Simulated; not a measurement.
# Simulated STM of Cu(111)-(2x2)-Pb, top site, part 2 of 2

Wanted: filled- and empty-state images of Cu(111)-(2x2)-Pb, top site.

Plane-wave DFT, PBE, built-in PAW (the session's first sound run).

So far, work function, upper face (eV): step 2 (relaxation) 3.78.

### Step 3. Images and spectra (continued)

Band density in the ca plane at fractional y = 0.000, with atoms of Cu and Pb within 0.2 Å of it.

Values in units of 1e-1 Å⁻³, 8 rows by 16 columns, each cell a mean:
```
2.0 0.2 0.1 0.1 0.2 0.2 2.1 0.5 0.3 0.3 0.4 0.1 0.0 0.0 0.0 0.0
0.2 0.1 0.2 0.2 0.2 0.2 0.2 0.2 0.3 0.3 0.2 0.0 0.0 0.0 0.0 0.0
0.3 0.1 0.2 0.1 0.2 0.2 0.2 0.3 0.2 0.2 0.1 0.0 0.0 0.0 0.0 0.0
3.8 0.3 0.1 0.1 0.2 0.1 2.1 3.3 0.2 0.1 0.0 0.0 0.0 0.0 0.0 0.0
2.0 0.2 0.1 0.1 0.2 0.2 1.2 1.8 0.2 0.1 0.0 0.0 0.0 0.0 0.0 0.0
0.2 0.1 0.2 0.2 0.2 0.2 0.2 0.2 0.3 0.2 0.1 0.0 0.0 0.0 0.0 0.0
0.3 0.1 0.2 0.1 0.2 0.2 0.3 0.3 0.3 0.3 0.3 0.0 0.0 0.0 0.0 0.0
3.8 0.3 0.1 0.1 0.2 0.2 3.9 0.7 0.3 0.4 0.4 0.1 0.0 0.0 0.0 0.0
```
Columns run along c (16.0 Å, from fractional 0.31 to 0.92 of the cell), rows up along a (5.1 Å). Atoms in or near the plane, at fractional coordinates: Cu at (0.33, 0.00), Cu at (0.33, 0.50), Cu at (0.56, 0.00), Cu at (0.57, 0.50), Pb at (0.65, 0.00).

By hand: a state at energy E under a flat barrier decays with κ = 0.512 √(barrier in eV) Å⁻¹. For the window at +0.05 V the mean barrier is 3.79 − (+0.03) = 3.77 eV, so κ = 0.99 Å⁻¹ for states at the zone centre; the fit gives 0.94 Å⁻¹. It is smaller, as where the barrier has not reached its full height so near the surface.

Over the biases and setpoints the corrugation runs from 0.25 to 1.1 Å.

### Step 4. The same run with other settings

A run with a changed input: it repeats the earlier run that gave the images with kpoints.mp_grid.grid from [12, 12, 1] to [4, 4, 1]; its output block differs too.

File input.yaml:

```yaml
crystal:
  lattice:
    - [5.1053109602, 0.0, 0.0]
    - [2.5526554801, 4.4213289857, 0.0]
    - [0.0, 0.0, 26.0877582649]
  atoms:
    - { symbol: Cu, position: [0.0, 0.0, 0.3258233196] }
    - { symbol: Cu, position: [0.0, 0.5, 0.3258233196] }
    - { symbol: Cu, position: [0.5, 0.0, 0.3258233196] }
    - { symbol: Cu, position: [0.5, 0.5, 0.3258233196] }
    - { symbol: Cu, position: [0.1666666667, 0.1666666667, 0.405716519] }
    - { symbol: Cu, position: [0.1666666667, 0.6666666667, 0.405716519] }
    - { symbol: Cu, position: [0.6666666667, 0.1666666667, 0.405716519] }
    - { symbol: Cu, position: [0.6666666667, 0.6666666667, 0.405716519] }
    - { symbol: Cu, position: [0.3333333333, 0.3333333333, 0.4883548155] }
    - { symbol: Cu, position: [0.3395528729, 0.8302235636, 0.4849014158] }
    - { symbol: Cu, position: [0.8302235636, 0.3395528729, 0.4849014158] }
    - { symbol: Cu, position: [0.8302235636, 0.8302235636, 0.4849014158] }
    - { symbol: Cu, position: [0.0, 0.0, 0.5578309861] }
    - { symbol: Cu, position: [-0.0012146969, 0.5006073484, 0.570992752] }
    - { symbol: Cu, position: [0.5006073484, -0.0012146969, 0.570992752] }
    - { symbol: Cu, position: [0.5006073484, 0.5006073484, 0.570992752] }
    - { symbol: Pb, position: [0.0, 0.0, 0.6542666357] }
kpoints:
  mp_grid: { grid: [4, 4, 1] }
hamiltonian:
  xc: pbe
scf:
  occupations: { method: fermi_dirac, width: 0.05 }
  convergence: { dr2_threshold: 1.0e-09 }
  n_extra_bands: 33
efield:
  axis: 3
  dipole_correction: true
  ramp_position: 0.97
  ramp_width: 0.06
output:
  band_densities: [{ e_range: [-0.4, 0] }, { e_range: [0, 0.4] }]
  write_potential: true
  write_density: true
  volumetric_format: npy
```

Command:

```console
dft run input.yaml --threads 4 --pin off --max-ram 12288MiB --backend cpu --events-out ev --progress --plain --runs-dir out
```

The job ended after 13 s (4 threads of Intel Xeon 6975P-C (Granite Rapids), shared host; peak memory 2 GiB).

```
                                    quantity  this run  earlier run  difference
              work function, upper face (eV)     3.873        3.791       0.082
              work function, lower face (eV)     4.870        4.835       0.035
               dipole along the normal (e·Å)    0.1244       0.1302     -0.0058
              decay constant at -0.4 V (Å⁻¹)     1.081        1.079      0.0020
corrugation at -0.4 V, setpoint from 3 Å (Å)    0.6296       0.6696      -0.040
              decay constant at +0.4 V (Å⁻¹)     1.142       0.9983        0.14
```

What moves beyond 0.01 in its unit (for the dipole 0.5 % and 5e-5 e·Å, for corrugations under 0.1 Å a tenth of their size): decay constant at +0.4 V (+0.144 Å⁻¹), dipole along the normal (-0.00585 e·Å), work function, upper face (+0.082 eV), corrugation at -0.4 V, setpoint from 3 Å (-0.04 Å) and work function, lower face (+0.0351 eV).

The change shows in the results, which are not taken further.

### Step 5. Varying the input

Another changed input: it repeats the earlier run that gave the images with basis.ecutwfc to 250 eV; its output block differs too.

Changes to input.yaml since step 4:

```diff
@@ -24,3 +24,3 @@
 kpoints:
-  mp_grid: { grid: [4, 4, 1] }
+  mp_grid: { grid: [12, 12, 1] }
 hamiltonian:
@@ -41 +41,3 @@
   volumetric_format: npy
+basis:
+  ecutwfc: "250 eV"
```

Wall time 28 s (4 threads); peak memory 2 GiB.

```csv
quantity,this run,earlier run,difference
"work function, upper face (eV)",3.907,3.791,0.12
"work function, lower face (eV)",4.841,4.835,0.0059
dipole along the normal (e·Å),0.1164,0.1302,-0.014
decay constant at -0.4 V (Å⁻¹),1.083,1.079,0.0038
"corrugation at -0.4 V, setpoint from 3 Å (Å)",0.7419,0.6696,0.072
decay constant at +0.4 V (Å⁻¹),0.9983,0.9983,8.2e-5
"corrugation at +0.4 V, setpoint from 3 Å (Å)",0.7617,0.7591,0.0026
```

What moves beyond 0.01 in its unit (for the dipole 0.5 % and 5e-5 e·Å, for corrugations under 0.1 Å a tenth of their size): dipole along the normal (-0.0138 e·Å), work function, upper face (+0.116 eV) and corrugation at -0.4 V, setpoint from 3 Å (+0.0722 Å).

With this change the program also warns of density in the ramp of the sawtooth; these numbers are not the system's.

### Step 6. Summary of results

```yaml
work_function: 3.79 eV
filled_states_sample_bias_minus_0p05_v_setpoint_the_mean_density_at_3_a: corrugation 0.56 Å, highest over Pb
filled_states_sample_bias_minus_0p05_v_setpoint_the_mean_density_at_4p5_a: corrugation 0.25 Å, highest over Pb
filled_states_sample_bias_minus_0p4_v_setpoint_the_mean_density_at_3_a: corrugation 0.67 Å, highest over Pb
filled_states_sample_bias_minus_0p4_v_setpoint_the_mean_density_at_4p5_a: corrugation 0.31 Å, highest over Pb
filled_states_sample_bias_minus_1p2_v_setpoint_the_mean_density_at_3_a: corrugation 0.80 Å, highest over Pb
filled_states_sample_bias_minus_1p2_v_setpoint_the_mean_density_at_4p5_a: corrugation 0.37 Å, highest over Pb
empty_states_sample_bias_plus_0p05_v_setpoint_the_mean_density_at_3_a: corrugation 1.1 Å, highest over Pb
empty_states_sample_bias_plus_0p05_v_setpoint_the_mean_density_at_4p5_a: corrugation 0.32 Å, highest over Pb
empty_states_sample_bias_plus_0p4_v_setpoint_the_mean_density_at_3_a: corrugation 0.76 Å, highest over Pb
empty_states_sample_bias_plus_0p4_v_setpoint_the_mean_density_at_4p5_a: corrugation 0.32 Å, highest over Pb
empty_states_sample_bias_plus_1p2_v_setpoint_the_mean_density_at_3_a: corrugation 0.69 Å, highest over Pb
empty_states_sample_bias_plus_1p2_v_setpoint_the_mean_density_at_4p5_a: corrugation 0.31 Å, highest over Pb
```

What this shows: The bright spots lie over Pb in the filled states and over Pb in the empty states, with corrugations from 0.25 to 1.1 Å. Between 3 and 5 Å the density falls as exp(−2κz) with κ from 0.94 to 1.10 Å⁻¹, so the current drops by a factor of 6.6 to 9.1 per ångström. Windows of 0.1 eV or less hold few states of the mesh, so their images are sensitive to sampling. The Tersoff-Hamann model takes an s-wave tip and leaves out forces between tip and sample. The in-plane cell was held at the value typed in, not relaxed. Spin-orbit coupling is left out, which matters for the bands of elements this heavy.

[Logs are printed without paths, hosts, clocks, repeated set-up lines and the standing remarks that a program may print on its own settings, such as how far it seeks lower states.]

[Hosts, paths, dates, database ids (printed as entryN), source tags and the programs' standing remarks are cut or masked in the printed files.]
